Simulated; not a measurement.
## Simulated STM of Ni(211)

What would an STM show on Ni(211) at several biases?

Calculated with an electronic-structure code; plane-wave DFT, LDA, built-in PAW, in the first sound run; inputs show where later runs differ.

### 1. Set-up

The cell holds 13 atoms: 13 Ni. Cell: a = 2.489 Å, b = 6.097 Å, c = 25.622 Å, α = 90.0°, β = 90.0°, γ = 90.0°. Vacuum lies along c.

### 2. Relaxing the slab

The structure is relaxed first, because levels and dipoles at a surface follow the positions of the outer atoms.

File input.yaml:

```yaml
crystal:
  lattice:
    - [2.48901587, 0.0, 0.0]
    - [0.0, 6.09681884, 0.0]
    - [0.0, 0.0, 25.6222038946]
  atoms:
    - { symbol: Ni, position: [0.5, 0.0, 0.3317435157], spin: 0.7 }
    - { symbol: Ni, position: [0.0, 0.66666667, 0.3597862631], spin: 0.7 }
    - { symbol: Ni, position: [0.5, 0.33333333, 0.3878290105], spin: 0.7 }
    - { symbol: Ni, position: [0.0, 0.0, 0.4158717579], spin: 0.7 }
    - { symbol: Ni, position: [0.5, 0.66666667, 0.4439145052], spin: 0.7 }
    - { symbol: Ni, position: [0.0, 0.33333333, 0.4719572526], spin: 0.7 }
    - { symbol: Ni, position: [0.5, 0.0, 0.5], spin: 0.7 }
    - { symbol: Ni, position: [0.0, 0.66666667, 0.5280427474], spin: 0.7 }
    - { symbol: Ni, position: [0.5, 0.33333333, 0.5560854948], spin: 0.7 }
    - { symbol: Ni, position: [0.0, 0.0, 0.5841282421], spin: 0.7 }
    - { symbol: Ni, position: [0.5, 0.66666667, 0.6121709895], spin: 0.7 }
    - { symbol: Ni, position: [0.0, 0.33333333, 0.6402137369], spin: 0.7 }
    - { symbol: Ni, position: [0.5, 0.0, 0.6682564843], spin: 0.7 }
magnetization:
  spin_polarized: true
kpoints:
  mp_grid: { grid: [11, 5, 1] }
hamiltonian:
  xc: lda
scf:
  occupations: { method: fermi_dirac, width: 0.1 }
  convergence: { dr2_threshold: 1.0e-08 }
efield:
  axis: 3
  dipole_correction: true
  ramp_position: 0.97
  ramp_width: 0.06
relax:
  f_tol: 0.015
  max_steps: 90
  constraints: [{ sites: [0, 1, 2, 3] }]
output:
  write_potential: true
  write_density: true
  volumetric_format: npy
```

The run is started by

```bash
> dft run input.yaml --threads 4 --pin off --max-ram 12288MiB --backend cpu --events-out ev --progress --plain --runs-dir out
```

Numbers of over 12 decimals in the logs are rounded to 6 here.

The program printed:

```text
Engine: dft, aarch64-unknown-linux-gnu
Pseudopotentials: kind: paw
Pseudopotential: Ni, paw, valence charge 18, recommended cutoff 420 eV (normal), Ni.paw
Functional definition: SPW92
  exchange = slater_x
  correlation = pw_c
Crystal: 13 atoms, lattice volume = 388.819 Å³
Basis set: ecut = 420 eV, 7537 PW (Γ)
Bands: 146, of which v1, the nominal top of the filled ones, is band 117 counted from 1 (116 counted from 0)
Symmetry: 2 space group operations
k-points: 18 of 55 (time reversal used)
Non-local potential: Ni, projectors of the file, l = 0: 3, l = 1: 2, l = 2: 3, l = 3: 1
PAW form: soft (Blöchl's): semilocal exchange-correlation on the pseudo side does not see the compensation charge
PAW frozen core: Ni, regenerated for the run's functional, and the local potential with it (the file was generated under x = pbe(κ = 0.804, μ = 0.219515), c = pbe(β = 0.066725))
PAW one-centre angular grid: Ni, 590 points (default); XC on 64 Gauss nodes
Initial density: superposition of atomic densities (neutral atoms: chi_scale 0, normalization atom)
Starting moments: Σ|m| = 9.1 μB on 13 of 13 sites
Initial wavefunctions: pseudopotential atomic-orbital guess
Functional: x = slater, c = lda
SCF iter   1: F=—  HF=-75036.511433 eV  |F-HF|=—  |Δ(HF+E_count)|=         —  Δρ=3.48e-2 (↑1.43e-2 ↓3.48e-2)  dr2=1.39e1  dr2_m=7.33e-1  M=9.586 μB ∫|m|=9.985 μB  β_m=1.00  ethr=3.10e-3  p=0.000 e·Å  D=5.63e-14 V/Å  ΔV_dip=-0.00 eV  dr2_dipole=1.74e-9  V_vac-E_F(+/−)=7.49/7.49 eV  ⟨swp⟩=8.8  Hψ=24970  notcnv=0  defer=334
Mixer restart at iter 1: flushing history
efield: sawtooth ramp at fractional position 0.9700 (set: `efield.ramp_position`, or a place that a band, a saddle search or an elastic batch's reference lends), width 0.0600; the density the first Hamiltonian is built on has a dipole p = 0.000 e·Å; the dipole correction subtracts the counter field D = 5.63e-14 V/Å, which shifts the + side's vacuum level by -0.00 eV against the − side's; the planar-averaged density in the ramp window peaks in size at 2.2e-6 e/Å³
preconditioner: auto → LDOS  [metal: Δε(μ)=0.005 eV  Ē_g=7.104 eV  σ=0.100 eV  W_gap=0.01  n_scr=80 (ndim 8)  ℏωp=21.5 eV  f_vac=0.575  D(μ)=26.20/eV (n_scr^D=304)]
spin=Collinear: LDOS preconditioning applied to the charge; magnetization (m = ρ↑ − ρ↓) channel mixes plain (no charge-response kernel on spin).
SCF iter   2: F=—  HF=-75036.643833 eV  |F-HF|=—  |Δ(HF+E_count)|=   1.32e-1  Δρ=1.54e-2 (↑1.54e-2 ↓1.35e-2)  dr2=2.73e0  dr2_m=8.02e-3  M=9.412 μB ∫|m|=10.097 μB  β_m=0.29  ethr=3.10e-3  p=0.000 e·Å  D=9.06e-6 V/Å  ΔV_dip=-0.00 eV  dr2_dipole=3.22e-8  V_vac-E_F(+/−)=6.48/6.48 eV  ⟨swp⟩=2.3  Hψ=8941  notcnv=0  defer=398
density mixer auto → msr1: a metal under ldos (density of states about μ 3.96 of a free-electron gas's, 80 screened modes)
SCF iter   3: F=—  HF=-75040.907220 eV  |F-HF|=—  |Δ(HF+E_count)|=    4.26e0  Δρ=6.36e-3 (↑6.36e-3 ↓4.89e-3)  dr2=6.14e-1  dr2_m=1.28e-2  M=9.397 μB ∫|m|=10.103 μB  β_m=0.44  ethr=1.17e-3  p=0.000 e·Å  D=1.03e-5 V/Å  ΔV_dip=-0.00 eV  dr2_dipole=3.93e-8  V_vac-E_F(+/−)=6.08/6.08 eV  ⟨swp⟩=3.0  Hψ=8913  notcnv=0  defer=446
SCF iter   4: F=—  HF=-75046.275730 eV  |F-HF|=—  |Δ(HF+E_count)|=    5.37e0  Δρ=7.52e-3 (↑5.17e-3 ↓7.52e-3)  dr2=4.06e-1  dr2_m=1.08e-2  M=9.069 μB ∫|m|=9.935 μB  β_m=0.72  ethr=2.62e-4  p=0.000 e·Å  D=1.13e-5 V/Å  ΔV_dip=-0.00 eV  dr2_dipole=2.55e-8  V_vac-E_F(+/−)=5.43/5.43 eV  ⟨swp⟩=2.8  Hψ=9613  notcnv=0  defer=448
SCF iter   5: F=—  HF=-75047.939811 eV  |F-HF|=—  |Δ(HF+E_count)|=    1.66e0  Δρ=4.94e-3 (↑2.24e-3 ↓4.94e-3)  dr2=1.34e-1  dr2_m=1.29e-2  M=8.607 μB ∫|m|=9.560 μB  β_m=0.73  ethr=1.74e-4  p=0.000 e·Å  D=8.80e-6 V/Å  ΔV_dip=-0.00 eV  dr2_dipole=4.45e-9  V_vac-E_F(+/−)=5.17/5.17 eV  ⟨swp⟩=2.3  Hψ=9086  notcnv=0  defer=452
SCF iter   6: F=—  HF=-75047.965235 eV  |F-HF|=—  |Δ(HF+E_count)|=         —  Δρ=5.19e-3 (↑1.95e-3 ↓5.19e-3)  dr2=5.92e-2  dr2_m=3.72e-2  M=8.271 μB ∫|m|=9.192 μB  β_m=0.73  ethr=5.72e-5  p=0.000 e·Å  D=2.74e-6 V/Å  ΔV_dip=-0.00 eV  dr2_dipole=1.11e-9  V_vac-E_F(+/−)=5.17/5.17 eV  ⟨swp⟩=2.1  Hψ=8547  notcnv=0  defer=460
SCF iter   7: F=—  HF=-75047.950381 eV  |F-HF|=—  |Δ(HF+E_count)|=   1.49e-2  Δρ=3.36e-3 (↑1.32e-3 ↓3.36e-3)  dr2=4.80e-2  dr2_m=4.77e-3  M=8.274 μB ∫|m|=9.176 μB  β_m=0.79  ethr=2.53e-5  p=0.000 e·Å  D=1.68e-6 V/Å  ΔV_dip=-0.00 eV  dr2_dipole=5.36e-10  V_vac-E_F(+/−)=5.12/5.12 eV  ⟨swp⟩=2.0  Hψ=7854  notcnv=0  defer=454
SCF iter   8: F=—  HF=-75047.962018 eV  |F-HF|=—  |Δ(HF+E_count)|=   1.16e-2  Δρ=1.87e-3 (↑1.40e-3 ↓1.87e-3)  dr2=2.48e-2  dr2_m=2.95e-4  M=8.257 μB ∫|m|=9.157 μB  β_m=0.58  ethr=2.05e-5  p=0.000 e·Å  D=1.70e-6 V/Å  ΔV_dip=-0.00 eV  dr2_dipole=1.05e-8  V_vac-E_F(+/−)=5.07/5.07 eV  ⟨swp⟩=2.7  Hψ=10289  notcnv=0  defer=460
SCF iter   9: F=—  HF=-75047.953827 eV  |F-HF|=—  |Δ(HF+E_count)|=   8.19e-3  Δρ=2.35e-4 (↑2.35e-4 ↓1.56e-4)  dr2=4.60e-4  dr2_m=2.84e-5  M=8.258 μB ∫|m|=9.155 μB  β_m=0.58  ethr=1.06e-5  p=0.000 e·Å  D=2.98e-7 V/Å  ΔV_dip=-0.00 eV  dr2_dipole=1.45e-9  V_vac-E_F(+/−)=5.09/5.09 eV  ⟨swp⟩=2.0  Hψ=8000  notcnv=0  defer=467
SCF iter  10: F=—  HF=-75047.954222 eV  |F-HF|=—  |Δ(HF+E_count)|=   3.94e-4  Δρ=8.21e-5 (↑8.21e-5 ↓4.64e-5)  dr2=2.90e-5  dr2_m=8.82e-6  M=8.249 μB ∫|m|=9.147 μB  β_m=0.62  ethr=1.96e-7  p=0.000 e·Å  D=7.15e-7 V/Å  ΔV_dip=-0.00 eV  dr2_dipole=2.40e-10  V_vac-E_F(+/−)=5.08/5.08 eV  ⟨swp⟩=3.0  Hψ=9781  notcnv=0  defer=467
SCF iter  11: F=—  HF=-75047.954230 eV  |F-HF|=—  |Δ(HF+E_count)|=   7.89e-6  Δρ=5.48e-5 (↑2.67e-5 ↓5.48e-5)  dr2=1.11e-5  dr2_m=3.06e-6  M=8.248 μB ∫|m|=9.146 μB  β_m=0.65  ethr=1.24e-8  p=-0.000 e·Å  D=-2.37e-7 V/Å  ΔV_dip=0.00 eV  dr2_dipole=2.87e-10  V_vac-E_F(+/−)=5.07/5.07 eV  ⟨swp⟩=2.2  Hψ=9594  notcnv=0  defer=468
SCF iter  12: F=—  HF=-75047.954233 eV  |F-HF|=—  |Δ(HF+E_count)|=   3.23e-6  Δρ=4.22e-5 (↑3.11e-5 ↓4.22e-5)  dr2=1.16e-5  dr2_m=6.90e-7  M=8.248 μB ∫|m|=9.147 μB  β_m=0.57  ethr=4.75e-9  p=0.000 e·Å  D=6.49e-7 V/Å  ΔV_dip=-0.00 eV  dr2_dipole=9.12e-10  V_vac-E_F(+/−)=5.07/5.07 eV  ⟨swp⟩=2.7  Hψ=9887  notcnv=0  defer=468
SCF iter  13: F=—  HF=-75047.954231 eV  |F-HF|=—  |Δ(HF+E_count)|=   1.80e-6  Δρ=8.35e-6 (↑4.94e-6 ↓8.35e-6)  dr2=2.90e-7  dr2_m=7.46e-8  M=8.248 μB ∫|m|=9.147 μB  β_m=0.53  ethr=4.75e-9  p=-0.000 e·Å  D=-2.96e-7 V/Å  ΔV_dip=0.00 eV  dr2_dipole=1.33e-10  V_vac-E_F(+/−)=5.07/5.07 eV  ⟨swp⟩=2.2  Hψ=8678  notcnv=0  defer=468
[...]
SCF iter   8: F=—  HF=-75048.405432 eV  |F-HF|=—  |Δ(HF+E_count)|=   2.42e-6  Δρ=4.86e-5 (↑1.01e-5 ↓4.86e-5)  dr2=1.03e-5  dr2_m=1.80e-6  M=8.080 μB ∫|m|=8.916 μB  β_m=0.51  ethr=1.00e-8  p=-0.008 e·Å  D=-3.63e-3 V/Å  ΔV_dip=0.09 eV  dr2_dipole=1.86e-6  V_vac-E_F(+/−)=5.17/5.07 eV  ⟨swp⟩=2.9  Hψ=9617  notcnv=0  defer=468
SCF iter   9: F=—  HF=-75048.405431 eV  |F-HF|=—  |Δ(HF+E_count)|=   7.75e-7  Δρ=1.92e-5 (↑4.79e-6 ↓1.92e-5)  dr2=2.41e-6  dr2_m=4.15e-7  M=8.080 μB ∫|m|=8.916 μB  β_m=0.63  ethr=4.40e-9  p=-0.008 e·Å  D=-3.62e-3 V/Å  ΔV_dip=0.09 eV  dr2_dipole=7.51e-7  V_vac-E_F(+/−)=5.17/5.07 eV  ⟨swp⟩=1.8  Hψ=6180  notcnv=0  defer=468
SCF iter  10: F=—  HF=-75048.405431 eV  |F-HF|=—  |Δ(HF+E_count)|=   7.33e-8  Δρ=4.97e-6 (↑2.50e-6 ↓4.97e-6)  dr2=2.83e-7  dr2_m=1.70e-8  M=8.080 μB ∫|m|=8.916 μB  β_m=0.57  ethr=1.03e-9  p=-0.008 e·Å  D=-3.61e-3 V/Å  ΔV_dip=0.09 eV  dr2_dipole=5.49e-8  V_vac-E_F(+/−)=5.17/5.07 eV  ⟨swp⟩=1.8  Hψ=6255  notcnv=0  defer=468
SCF iter  11: F=—  HF=-75048.405431 eV  |F-HF|=—  |Δ(HF+E_count)|=   1.38e-8  Δρ=3.00e-6 (↑1.18e-6 ↓3.00e-6)  dr2=1.34e-7  dr2_m=9.04e-9  M=8.080 μB ∫|m|=8.916 μB  β_m=0.61  ethr=1.21e-10  p=-0.008 e·Å  D=-3.60e-3 V/Å  ΔV_dip=0.09 eV  dr2_dipole=4.30e-8  V_vac-E_F(+/−)=5.17/5.07 eV  ⟨swp⟩=2.0  Hψ=7481  notcnv=0  defer=468
SCF iter  12: F=—  HF=-75048.405431 eV  |F-HF|=—  |Δ(HF+E_count)|=   5.81e-9  Δρ=1.81e-6 (↑1.38e-6 ↓1.81e-6)  dr2=2.97e-8  dr2_m=2.52e-9  M=8.080 μB ∫|m|=8.916 μB  β_m=0.53  ethr=5.73e-11  p=-0.008 e·Å  D=-3.60e-3 V/Å  ΔV_dip=0.09 eV  dr2_dipole=4.33e-9  V_vac-E_F(+/−)=5.17/5.07 eV  ⟨swp⟩=1.5  Hψ=5950  notcnv=0  defer=468
SCF iter  13: F=—  HF=-75048.405431 eV  |F-HF|=—  |Δ(HF+E_count)|=   2.66e-9  Δρ=2.05e-7 (↑1.85e-7 ↓2.05e-7)  dr2=2.31e-10  dr2_m=6.19e-11  M=8.080 μB ∫|m|=8.916 μB  β_m=0.59  ethr=1.27e-11  p=-0.008 e·Å  D=-3.60e-3 V/Å  ΔV_dip=0.09 eV  dr2_dipole=1.75e-13  V_vac-E_F(+/−)=5.17/5.07 eV  ⟨swp⟩=2.2  Hψ=7235  notcnv=0  defer=468
SCF iter  14: F=—  HF=-75048.405431 eV  |F-HF|=—  |Δ(HF+E_count)|=   1.38e-9  Δρ=8.42e-7 (↑1.33e-7 ↓8.42e-7)  dr2=1.81e-8  dr2_m=4.96e-10  M=8.080 μB ∫|m|=8.916 μB  β_m=0.57  ethr=1.00e-12  p=-0.008 e·Å  D=-3.60e-3 V/Å  ΔV_dip=0.09 eV  dr2_dipole=6.38e-9  V_vac-E_F(+/−)=5.17/5.07 eV  ⟨swp⟩=2.0  Hψ=7307  notcnv=0  defer=468
SCF iter  15: F=-75048.405431 eV  HF=-75048.405431 eV  |F-HF|=9.87e-9  |Δ(HF+E_count)|=  4.07e-10  Δρ=5.39e-7 (↑8.19e-8 ↓5.39e-7)  dr2=6.91e-9  dr2_m=2.03e-10  M=8.080 μB ∫|m|=8.916 μB  ethr=1.00e-12  p=-0.008 e·Å  D=-3.60e-3 V/Å  ΔV_dip=0.09 eV  dr2_dipole=2.41e-9  V_vac-E_F(+/−)=5.17/5.07 eV  ⟨swp⟩=6.0  Hψ=28191  notcnv=0
SCF 5 converged in 15 iterations: F = -75048.405431 eV  dr2 = 6.91e-9
relax step   5: F+E_penalty+E_count = -75048.40543124 eV  Δ(F+E_penalty+E_count) = -7.284e-3 eV  max|allowed force component| = 4.499e-3 eV/Å  Δτ_max = 0.0513 Å  (15 SCF iters, accepted)
NSCF: frozen V_eff on 18 k-points
the band table was solved once a step of the walk had ended and its energy, with any forces and stress, was formed, with the checks that follow a solve (26258 applications of the Hamiltonian). They found nothing against the state; the energy, forces and stress were not computed again (output.eigenvalues in the input reference)
WARN: The output density's exchange-correlation potential varies sharply where the density is thin. Do not read a vacuum level from v_tot or v_xc, or from such a field of the output density. On a cell that repeats whose density bears no net charge and no dipole along the vacuum's axis use v_es (v_loc + v_h of the components); under efield.dipole_correction with no amplitude use v_es + v_field, which holds any externa [...]
SCF converged after 15 iterations
Magnetization: 8.0796 μB (121.0398 up, 112.9602 down)
Absolute magnetization: 8.9247 μB (∫|ρ↑−ρ↓|, with the PAW one-centre terms)
Spin contamination: 0.0744 ħ² per cell (⟨S²⟩ above its minimum at these occupations)
Per-site moments (μB) at R_I (Å): [(0.724107, 1.026719), (0.688652, 0.995100), (0.656496, 0.987604), (0.607760, 0.976140), (0.642314, 0.995100), (0.625133, 0.986663), (0.603870, 0.976140), (0.632706, 0.999746), (0.634390, 0.976690), (0.607752, 0.954306), (0.644069, 1.001223), (0.670922, 0.976690), (0.701673, 0.954306)]
Free energy (F): -75048.405431 eV
Harris-Foulkes:  -75048.405431 eV  (|F-HF|=9.87e-9)
Internal energy: -75047.651036 eV  (E = F + TS)
E sigma→0 (E₀):  -75048.028233 eV
Entropy (-TS):   -0.754396 eV (-58.030 meV/atom)
Fermi energy:    3.222072 eV
Dipole field:    D = -0.003648 V/Å  (p = -0.007838 e·Å, saw-weighted, corrected)
Work function:   Φ+ = 5.1673 eV   Φ− = 5.0738 eV
Levels:          The Fermi level and band energies are counted from a zero that moves with the ramp; work functions are not
--- Per-component energies (eV) ---
  E_band       = -7119.215398
  E_kinetic    = 3680.113824
  E_local      = -641148.294642  (includes V_loc(G=0)·N_el)
  E_nonlocal   = 8315.092692
  E_hartree    = 315147.980461
  E_xc         = -1093.818341
  E_vxc        = -1415.889115  (∫ρ·V_xc dr)
  E_paw        = -20328.269153  (= ΣΔE_a)
  E_vpaw       = -6846.065279  (= ΣTr[D̂ρ^β])
  E_aug_tail   = 0.005953  (compensation charges beyond the density's cutoff)
  E_efield     = 0.000014  (sawtooth field / dipole correction)
  E_vefield    = -0.136962  (∫n·V_field dr)
  E_ewald      = 260373.894589
  E_core_change = 5.643566  (= ΣΔE_core)
  E_smearing   = -0.754396  (= −TS)
  E_closure    = -0.000000  (closes the sum)
  Σ components = -75048.405431   (vs F -75048.405431, Δ=0.00e0)
--- Forces (eV/Å), atoms counted from 1 ---
  atom   1  Ni     0.00000000    -0.33479934     1.26336315
  atom   2  Ni     0.00000000     0.31130806     0.25713556
  atom   3  Ni     0.00000000    -0.07348893    -0.48771050
  atom   4  Ni     0.00000000     0.09739344    -1.04081134
  atom   5  Ni     0.00000000     0.00447025     0.00440850
  atom   6  Ni     0.00000000     0.00391449     0.00190759
  atom   7  Ni     0.00000000     0.00174505     0.00241312
  atom   8  Ni     0.00000000    -0.00048224     0.00449883
  atom   9  Ni     0.00000000    -0.00026486    -0.00237539
  atom  10  Ni     0.00000000    -0.00316974    -0.00386997
  atom  11  Ni     0.00000000    -0.00301281     0.00245973
  atom  12  Ni     0.00000000    -0.00358696    -0.00049560
  atom  13  Ni     0.00000000    -0.00003224    -0.00118509
  max |Σ_I F_I| component: 2.61e-4 eV/Å
--- Band table (eV; the first three rows and the last of 36) ---
  k-point 0 ↑: bands = [... 113 lower, 2.4902, 2.5465, 2.6022, 2.6789, 2.7217, 2.7362, 2.7609, 2.7888, ... 25 higher]
  k-point 1 ↑: bands = [... 113 lower, 2.4946, 2.5396, 2.5683, 2.5727, 2.6498, 2.6964, 2.7465, 2.7902, ... 25 higher]
  k-point 2 ↑: bands = [... 113 lower, 2.4346, 2.4716, 2.5633, 2.6021, 2.6264, 2.6609, 2.7054, 2.7164, ... 25 higher]
  k-point 17 ↓: bands = [... 113 lower, 3.4318, 3.4655, 3.5248, 3.5610, 3.7685, 4.1535, 4.2578, 4.4570, ... 25 higher]
--- Relaxed structure (5 steps of the walk, 5 accepted, 0 SCFs on fresh bases) ---
  F+E_penalty+E_count = -75048.40543124 eV   max|allowed force component| = 4.499e-3 eV/Å
  atoms:
    - { symbol: Ni, position: [0.5, 0.0, 0.331744] }
    - { symbol: Ni, position: [0.0, 0.666667, 0.359786] }
    - { symbol: Ni, position: [0.5, 0.333333, 0.387829] }
    - { symbol: Ni, position: [0.0, 0.0, 0.415872] }
    - { symbol: Ni, position: [0.5, 0.667011, 0.440441] }
    - { symbol: Ni, position: [0.0, 0.337702, 0.467649] }
    - { symbol: Ni, position: [0.5, 0.00656896, 0.494410] }
    - { symbol: Ni, position: [0.0, 0.676549, 0.521578] }
    - { symbol: Ni, position: [0.5, 0.347741, 0.547335] }
    - { symbol: Ni, position: [0.0, 0.012278, 0.573455] }
    - { symbol: Ni, position: [0.5, 0.687139, 0.603298] }
    - { symbol: Ni, position: [0.0, 0.358812, 0.625906] }
    - { symbol: Ni, position: [0.5, 0.040714, 0.649268] }
```

The job ended after 12 min (4 threads of Arm Neoverse V2, shared host; peak memory 2.2 GiB; 45 min of CPU time).

Step by step:

```csv
step,energy less that of the first step (eV),largest force component (eV/Å)
1,0.0000,1.3280
2,-0.2724,0.8506
3,-0.4151,0.1956
4,-0.4439,0.1133
5,-0.4512,0.0045
```

The run keeps the 2 symmetry operations that it works with, so distortions that break them were not tested.

The atoms that moved most (Å):

```csv
atom,dx,dy,dz,length
Ni13,0.000,0.248,-0.487,0.546
Ni12,0.000,0.155,-0.367,0.398
Ni10,0.000,0.075,-0.273,0.284
Ni11,0.000,0.125,-0.227,0.259
Ni9,0.000,0.088,-0.224,0.241
Ni8,0.000,0.060,-0.166,0.176
Ni7,0.000,0.040,-0.143,0.149
Ni6,0.000,0.027,-0.110,0.114
```

This step gave:

| Property | Result |
| --- | --- |
| energy at zero smearing | -75048.0282 eV |
| total moment | 8.080 μB |
| work function, upper face | 5.167 eV |
| work function, lower face | 5.074 eV |
| dipole along the normal | -0.007838 e·Å |
| step between the vacuum levels | 0.09346 eV |

Site moment by atom:

```csv
atom,site moment (μB)
Ni1,0.724
Ni2,0.689
Ni3,0.656
Ni4,0.608
Ni5,0.642
Ni6,0.625
Ni7,0.604
Ni8,0.633
Ni9,0.634
Ni10,0.608
Ni11,0.644
Ni12,0.671
Ni13,0.702
```

The relaxation took 5 steps and lowered the energy by 0.45 eV; the largest force on the free atoms ends at 0.0045 eV/Å.

The work function of the upper face is 5.17 eV.

(Part 1 of 3 ends here.)

[Logs are printed without paths, hosts, clocks, repeated set-up lines and the standing remarks that a program may print on its own settings, such as how far it seeks lower states.]

[Hosts, paths, dates, database ids (printed as entryN), source tags and the programs' standing remarks are cut or masked in the printed files.]
